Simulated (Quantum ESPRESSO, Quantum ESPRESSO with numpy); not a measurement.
**Mg2SO (invented, alpha-NaFeO2 type): polar coupling, polarons and model mobilities**

Wanted: Fröhlich constants, polaron energies and a first estimate of mobilities in Mg2SO (invented, alpha-NaFeO2 type). The cell was relaxed beforehand at this level; its volume lies 6.1 % over that of the starting entry.

Main program and level: Quantum ESPRESSO 7.5; DFT PBE, scalar-relativistic, plane waves, GBRV ultrasoft pseudopotentials.

## Step 1: Set-up

Symmetry: R-3m, No. 166, trigonal system. Conventional cell: a = 3.365 Å, b = 3.365 Å, c = 16.636 Å, α = 90.00°, β = 90.00°, γ = 120.00°. O has 6 Mg at 2.28 Å nearest. Nearest to S lie 6 Mg at 2.50 Å. Nearest to Mg lie 3 O at 2.28 Å and 3 S at 2.50 Å. Farther neighbours and most contacts between anions are not listed.

Structure file:

```cif
data_structure
_symmetry_space_group_name_H-M 'P 1'
_symmetry_Int_Tables_number 1
_cell_length_a 5.8757
_cell_length_b 5.8757
_cell_length_c 5.8757
_cell_angle_alpha 33.281
_cell_angle_beta 33.281
_cell_angle_gamma 33.281
_cell_volume 54.38
loop_
_atom_site_label
_atom_site_type_symbol
_atom_site_fract_x
_atom_site_fract_y
_atom_site_fract_z
_atom_site_occupancy
O1 O 0.00000 0.00000 0.00000 1
S2 S 0.50000 0.50000 0.50000 1
Mg3 Mg 0.26146 0.26146 0.26146 1
Mg4 Mg 0.73854 0.73854 0.73854 1
```

## Step 2: Ground state

The self-consistent density of the unstrained cell, on which its band runs build.

The input, scf.in:

```
&control
   calculation = 'scf'
   prefix = 'x'
   outdir = './tmp'
   pseudo_dir = './pseudo'
   tprnfor = .true.
   tstress = .true.
/
&system
   ibrav = 0
   nat = 4
   ntyp = 3
   ecutwfc = 45.0
   ecutrho = 270.0
   occupations = 'fixed'
   nbnd = 18
/
&electrons
   conv_thr = 1.0d-12
   mixing_beta = 0.7
   electron_maxstep = 100
/
ATOMIC_SPECIES
 O      15.9990  O.upf
 S      32.0600  S.upf
 Mg     24.3050  Mg.upf
CELL_PARAMETERS angstrom
     1.682589007    0.971443216    5.545207388
    -1.682589007    0.971443216    5.545207388
     0.000000000   -1.942886432    5.545207388
ATOMIC_POSITIONS crystal
 O      0.000000000   0.000000000   0.000000000
 S      0.500000000   0.500000000   0.500000000
 Mg     0.261461713   0.261461713   0.261461713
 Mg     0.738538287   0.738538287   0.738538287
K_POINTS automatic
 9 9 9 0 0 0
```

On the command line:

```bash
$ OMP_NUM_THREADS=1 mpirun -n 4 pw.x -nk 4 -in scf.in > scf.out
```

Log:

```text
Program PWSCF v.7.5

     This program is part of the open-source Quantum ESPRESSO suite
     for quantum simulation of materials; please cite
         "P. Giannozzi et al., J. Phys.:Condens. Matter 21 395502 (2009);
         "P. Giannozzi et al., J. Phys.:Condens. Matter 29 465901 (2017);
         "P. Giannozzi et al., J. Chem. Phys. 152 154105 (2020);
     in publications or presentations arising from this work. More details at

     Message from routine setup:
[...]
Total force =     0.000012     Total SCF correction =     0.000001

     Computing stress (Cartesian axis) and pressure

          total   stress  (Ry/bohr**3)                   (kbar)     P=       -0.43
  -0.00000272  -0.00000000  -0.00000000           -0.40       -0.00       -0.00
   0.00000000  -0.00000272  -0.00000000            0.00       -0.40       -0.00
   0.00000000  -0.00000000  -0.00000335            0.00       -0.00       -0.49

     Writing all to output data dir ./tmp/x.save/ :
     XML data file, charge density, pseudopotentials, collected wavefunctions

   JOB DONE.
[key lines of the parts left out:]
!    total energy              =    -307.44118358 Ry
convergence has been achieved in  12 iterations
```

The job ended after 41 s (4 MPI ranks of Arm Neoverse V1, shared host; peak memory 0.11 GiB).

This step gave:

```yaml
free_energy: -4182.9504 eV
energy_per_atom: -1045.7376 eV
volume_per_atom: 13.60 Å³
pressure: -0.04300 GPa
gap_on_the_ground_state_mesh: 0.9661 eV
```

At this level the gap is 0.97 eV on the k-mesh of the self-consistent run, which can miss the band edges.

## Step 3: Effective masses

Central differences along 13 directions give the curvature at each extremum. Two step lengths are used, which the caption names.

The input, bands.in:

```
&control
  verbosity = 'high'
   calculation = 'bands'
   prefix = 'x'
   outdir = './tmp'
   pseudo_dir = './pseudo'
/
&system
  nbnd = 26
   ibrav = 0
   nat = 4
   ntyp = 3
   ecutwfc = 45.0
   ecutrho = 270.0
   occupations = 'fixed'
/
&electrons
  diago_full_acc = .true.
  diago_thr_init = 1.0d-9
   conv_thr = 1.0d-12
   mixing_beta = 0.7
   electron_maxstep = 100
/
ATOMIC_SPECIES
 O      15.9990  O.upf
 S      32.0600  S.upf
 Mg     24.3050  Mg.upf
CELL_PARAMETERS angstrom
     1.682589007    0.971443216    5.545207388
    -1.682589007    0.971443216    5.545207388
     0.000000000   -1.942886432    5.545207388
ATOMIC_POSITIONS crystal
 O      0.000000000   0.000000000   0.000000000
 S      0.500000000   0.500000000   0.500000000
 Mg     0.261461713   0.261461713   0.261461713
 Mg     0.738538287   0.738538287   0.738538287
K_POINTS crystal
 106
   0.000000000  0.000000000  0.000000000 1
   0.002142339 -0.002142339  0.000000000 1
   0.001236880  0.001236880 -0.002473760 1
   0.007060377  0.007060377  0.007060377 1
   0.002389469 -0.000640256 -0.001749212 1
   0.000640256 -0.002389469  0.001749212 1
   0.006507303  0.003477578  0.004992441 1
  -0.003477578 -0.006507303 -0.004992441 1
      [... 98 more points cut here ...]
```

On the command line:

```bash
$ OMP_NUM_THREADS=1 mpirun -n 4 pw.x -nk 4 -in bands.in > bands.out
```

Log:

```text
[banner, memory and clock lines left out]
Program PWSCF v.7.5

     Atomic positions and unit cell read from directory:
     ./tmp/x.save/

     Message from routine setup:
     using ibrav=0 with symmetry is DISCOURAGED, use correct ibrav instead

     G-vector sticks info

     bravais-lattice index     =            0
     lattice parameter (alat)  =      11.1035  a.u.
     unit-cell volume          =     366.9958 (a.u.)^3
     number of atoms/cell      =            4
     number of atomic types    =            3
     number of electrons       =        32.00
[...]
k = 0.0075 0.0000-0.0000 (  1889 PWs)   bands (ev):

[...]
k = 0.0000 0.0075 0.0000 (  1889 PWs)   bands (ev):

[...]
k =-0.0000 0.0000 0.0075 (  1889 PWs)   bands (ev):

[...]
20.3977  21.1863

     [... levels at further points cut ...]
          k = 0.0162-0.0162-0.0162 (  1881 PWs)   bands (ev):

[...]
-10.0245  -5.1250   2.0376   5.1330   5.1376   6.4211   8.0075   8.0165
     8.9979  13.8955  16.2892  16.3031  17.3279  17.3765  17.3960  18.1055
    20.4183  21.1583

     XML data file, pseudopotentials, collected wavefunctions
```

Wall time 28 s (4 MPI ranks); peak memory 0.08 GiB; 1.9 min of CPU time.

Numbers from this step:

| Item | Value |
| --- | --- |
| gap | 0.9662 eV |
| least direct gap at the extrema | 0.9662 eV |

Principal masses from central differences at 0.008 and 0.03 1/Å; none where several bands meet, where no mass tensor could be fitted or where the gap at the point is too small for a parabola; 0.04 and 0.08 1/Å away from Γ, extrapolated to zero step, since the plane-wave count jumps with k. Band extrema:

```tsv
band	point	k1	k2	k3	valleys in the zone	degeneracy	E - E_VBM (eV)	direct gap there (eV)	m1 (m_e)	m2 (m_e)	m3 (m_e)	DOS mass of one valley (m_e)	conductivity mass (m_e)	non-parabolicity (1/eV)
conduction	Γ	0	0	0	1	1	0.9662	0.9662	0.212	0.304	0.304	0.27	0.266	-
valence	Γ	0	0	0	1	2	0	0.9662	-	-	-	-	-	-
```

The refined gap is 0.966 eV, within a few meV of the value on the ground-state mesh.

## Step 4: Deformation potentials

Levels of different cells share no zero. Differences between bands need none; single edges are taken against the potential at the nuclei and a deep semicore band.

This step: DFT PBE, scalar-relativistic, plane waves, GBRV ultrasoft pseudopotentials (Quantum ESPRESSO with numpy post-processing).

Numbers from this step:

```yaml
modulus_for_uniform_scaling_voigt: 98 GPa
conduction_volume_potential: -1.569 eV, from the deepest semicore band
valence_volume_potential: 0.188 eV, from the deepest semicore band
longitudinal_constants: 165.2, 165.2, 205.5 GPa, along x, y and z of the run's Cartesian frame, ions relaxed
effective_acoustic_potentials: 1.68, 6.45 eV, electrons and holes, as the scattering model takes them: the volume part, with a shear part where a uniaxial potential or b and d were obtained; below cubic symmetry the r.m.s. over the strain directions that were run, each counted once
bulk_modulus: 98 GPa
volume_deformation_potential_of_the_gap: -1.758 eV, dE_gap/dlnV
pressure_coefficient_of_the_gap: 16.8 meV/GPa
```

Central differences at +-0.01; hydro per unit volume strain; mean over a degenerate set; potential at the nuclei: smooth potential under a Gaussian of 0.2 Å, mean over atoms; neither reference gives absolute potentials. Deformation, by row:

```tsv
strain	band	point	kx (Å⁻¹)	ky (Å⁻¹)	kz (Å⁻¹)	dE/d(strain), from the electrostatic potential at the nuclei (eV)	the same from the deepest semicore band (eV)	lowest branch less the mean (eV)	highest branch less the mean (eV)
hydro	conduction	Γ	0	0	0	-2.755	-1.569	-	-
hydro	valence	Γ	0	0	0	-0.997	0.188	0	0
xx	conduction	Γ	0	0	0	-2.548	-1.368	-	-
xx	valence	Γ	0	0	0	-4.518	-3.337	-4.537	4.537
zz	conduction	Γ	0	0	0	-3.125	-1.935	-	-
zz	valence	Γ	0	0	0	5.983	7.173	0	0
```

One per cent more volume, by uniform scaling, moves the gap of 0.97 eV by -18 meV.

## Step 5: Linear response at Γ

Polar scattering is set by the two dielectric constants and the longitudinal optical modes, which linear response at the zone centre gives.

This step: DFT PBE, scalar-relativistic, plane waves, GBRV ultrasoft pseudopotentials (Quantum ESPRESSO 7.5).

The input, ph.in:

```
phonons
&inputph
   prefix = 'x'
   outdir = './tmp'
   fildyn = 'g.dyn'
   tr2_ph = 1.0d-16
   epsil = .true.
/
0.000000000 0.000000000 0.000000000
```

scf.in is that of step 2.

On the command line:

```bash
$ OMP_NUM_THREADS=1 mpirun -n 4 ph.x -nk 4 -in ph.in > ph.out
```

Log:

```text
[banner, memory and clock lines left out]
Program PHONON v.7.5

     ./tmp/x.save/

     IMPORTANT: XC functional enforced from input :
     Exchange-correlation= PBE
                           (   1   4   3   4   0   0   0)
     Any further DFT definition will be discarded
     Please, verify this is what you really want

     G-vector sticks info

     Check: negative core charge=   -0.000002
     Reading collected, re-writing distributed wavefunctions in ./tmp/

     Number and degeneracy of irreps per q-point
       N         xq(1)         xq(2)         xq(3)   N irreps
[...]
**************************************************************************

     Mode symmetry, D_3d (-3m)  point group:

     freq (   1-   2) =         -8.1  [cm-1]   --> E_u  L_3'       I
     freq (   3-   3) =         -5.2  [cm-1]   --> A_2u L_2'       I
     freq (   4-   5) =        165.5  [cm-1]   --> E_u  L_3'       I
     freq (   6-   7) =        207.0  [cm-1]   --> E_g  L_3        R
     freq (   8-   9) =        264.8  [cm-1]   --> E_u  L_3'       I
     freq (  10-  10) =        273.0  [cm-1]   --> A_2u L_2'       I
     freq (  11-  11) =        389.1  [cm-1]   --> A_2u L_2'       I
     freq (  12-  12) =        422.9  [cm-1]   --> A_1g L_1        R
```

Run time: 29 min. Hardware: 4 MPI ranks; peak memory 0.2 GiB.

ε∞:

```
4.78 0.00 0.00
0.00 4.78 0.00
0.00 0.00 4.60
```

Born charge (rows field, columns displacement), before the sum rule (e), principal values of the symmetric part by kind of site:

```tsv
atom	atoms with these values	low	middle	high	mean
O1	1	-2.55	-2.25	-2.25	-2.35
S2	1	-2.03	-2.03	-1.95	-2.00
Mg3	2	2.13	2.13	2.25	2.17
```

In full for S2:

```
-2.03  0.00  0.00
 0.00 -2.03  0.00
 0.00  0.00 -1.95
```

Normalised displacements of the dynamical-matrix file; no sum rule. Modes at Γ, with each element's share of the kinetic energy (negative means imaginary):

```tsv
mode	frequency (cm⁻¹)	symmetry	O %	S %	Mg %
1	-8.1	E_u L_3' I	17	33	50
2	-8.1	E_u L_3' I	17	33	50
3	-5.2	A_2u L_2' I	17	33	50
4	165.5	E_u L_3' I	83	6	11
5	165.5	E_u L_3' I	83	6	11
6	207.0	E_g L_3 R	0	0	100
7	207.0	E_g L_3 R	0	0	100
8	264.8	E_u L_3' I	0	61	39
9	264.8	E_u L_3' I	0	61	39
10	273.0	A_2u L_2' I	28	23	49
11	389.1	A_2u L_2' I	55	43	1
12	422.9	A_1g L_1 R	0	0	100
```

Displacements in mode 5 (165.5 cm⁻¹), the largest set to 1:
```
O1   0.00  1.00  0.00
S2   0.00 -0.19  0.00
Mg3  0.00 -0.20  0.00
Mg4  0.00 -0.20  0.00
```

Displacements in mode 12 (422.9 cm⁻¹), the largest set to 1:
```
O1   0.00  0.00  0.00
S2   0.00  0.00  0.00
Mg3  0.00  0.00 -1.00
Mg4  0.00  0.00  1.00
```

The three lowest modes stand at up to 8 cm⁻¹ in size, where pure translations would give zero.

## Step 6: dynmat.x

The dynamical matrix is diagonalised with the sum rule, and the modes' dipoles give the ionic part of the static constant.

The input, dynmat.in:

```
&input
   fildyn = 'g.dyn'
   asr = 'simple'
   fileig = 'dynmat.eig'
   lperm = .true.
/
```

On the command line:

```bash
$ dynmat.x -in dynmat.in > dynmat.out
```

Log:

```text
[banner, memory and clock lines left out]
Program DYNMAT v.7.5

     Reading Dynamical Matrix from file g.dyn
     ...Force constants read
     ...epsilon and Z* read
     A direction for q was not specified:TO-LO splitting will be absent

     Polarizability (A^3 units)
     multiply by 0.446432 for Clausius-Mossotti correction
        16.354919    0.000000   -0.000000
         0.000000   16.354919   -0.000000
        -0.000000   -0.000000   15.586334

     IR activities are in (D/A)^2/amu units

# mode   [cm-1]    [THz]      IR
    1     -0.00   -0.0000    0.0000
[...]
freq (    8) =       7.942342 [THz] =     264.928001 [cm-1]
[...]
freq (    9) =       7.942342 [THz] =     264.928001 [cm-1]
[...]
freq (   10) =       8.184750 [THz] =     273.013866 [cm-1]
[...]
freq (   11) =      11.664795 [THz] =     389.095684 [cm-1]
[...]
freq (   12) =      12.679736 [THz] =     422.950457 [cm-1]
[...]
( -0.000000   0.000000     0.000000   0.000000    -0.707107   0.000000   )
 (  0.000000   0.000000    -0.000000   0.000000     0.707107   0.000000   )
 **************************************************************************
```

Run time: 0.46 s. Hardware: 1 thread; peak memory 0.14 GiB.

Unit eigenvectors of the mass-weighted matrix after the sum rule; no LO-TO term. The modes at Γ (shares of kinetic energy by element, %):

```tsv
mode	frequency (cm⁻¹)	symmetry	O %	S %	Mg %
1	0.0	E_u L_3' I	17	33	50
2	0.0	E_u L_3' I	17	33	50
3	0.0	A_2u L_2' I	17	33	50
4	165.6	E_u L_3' I	83	6	11
5	165.6	E_u L_3' I	83	6	11
6	207.2	E_g L_3 R	0	0	100
7	207.2	E_g L_3 R	0	0	100
8	264.9	E_u L_3' I	0	61	39
9	264.9	E_u L_3' I	0	61	39
10	273.0	A_2u L_2' I	28	23	49
11	389.1	A_2u L_2' I	55	43	1
12	423.0	A_1g L_1 R	0	0	100
```

Each mode apart, no LO-TO term. Lines of the infrared spectrum (strongest = 100):

```tsv
position (cm⁻¹)	lines merged	label	IR intensity, relative
166	2	E_u L_3' I	86
207	2	E_g L_3 R	0.0
265	2	E_u L_3' I	94
273	1	A_2u L_2' I	100
389	1	A_2u L_2' I	3.5
423	1	A_1g L_1 R	0.0
```

ε₀ (ions relaxed, fixed cell):

```
23.21  0.00  0.00
 0.00 23.21  0.00
 0.00  0.00 15.84
```

The highest mode in this list at Γ, 423.0 cm⁻¹, is mostly motion of Mg (100 % of the kinetic energy). The infrared spectrum is led by the line at 273 cm⁻¹ (A_2u L_2' I), followed by 265 (E_u L_3' I) and 166 (E_u L_3' I).

## Step 7: Zone-centre modes with the field of longitudinal waves

The input, dynmat.in:

```
&input
   fildyn = 'g.dyn'
   asr = 'simple'
   fileig = 'dynmat.eig'
   q(1) = 1.0
   q(2) = 0.0
   q(3) = 0.0
/
```

On the command line:

```bash
$ dynmat.x -in dynmat.in > dynmat.out
```

Log:

```text
[banner, memory and clock lines left out]
Program DYNMAT v.7.5

     Reading Dynamical Matrix from file g.dyn
     ...Force constants read
     ...epsilon and Z* read

     Polarizability (A^3 units)
     multiply by 0.446432 for Clausius-Mossotti correction
        16.354919    0.000000   -0.000000
         0.000000   16.354919   -0.000000
        -0.000000   -0.000000   15.586334

     IR activities are in (D/A)^2/amu units

# mode   [cm-1]    [THz]      IR
    1     -0.00   -0.0000    0.0000
    2      0.00    0.0000    0.0000
    3      0.00    0.0000    0.0000
[...]
freq (    8) =       7.942342 [THz] =     264.928001 [cm-1]
[...]
freq (    9) =       8.184750 [THz] =     273.013866 [cm-1]
[...]
freq (   10) =      11.664795 [THz] =     389.095684 [cm-1]
[...]
freq (   11) =      12.679736 [THz] =     422.950457 [cm-1]
[...]
freq (   12) =      13.668833 [THz] =     455.943186 [cm-1]
[...]
(  0.472761   0.000000    -0.000000   0.000000     0.000000   0.000000   )
 (  0.472761   0.000000     0.000000   0.000000    -0.000000   0.000000   )
 **************************************************************************
```

Elapsed: 0.46 s, on 1 thread; peak memory 0.14 GiB.

(Part 1 of 2 ends here.)

[Launcher and loader lines and one remark on files are left out of these logs.]

[Logs are printed without paths, hosts, clocks, repeated set-up lines and the standing remarks that a program may print on its own settings, such as how far it seeks lower states.]

[Hosts, paths, dates, database ids (printed as entryN), source tags and the programs' standing remarks are cut or masked in the printed files.]
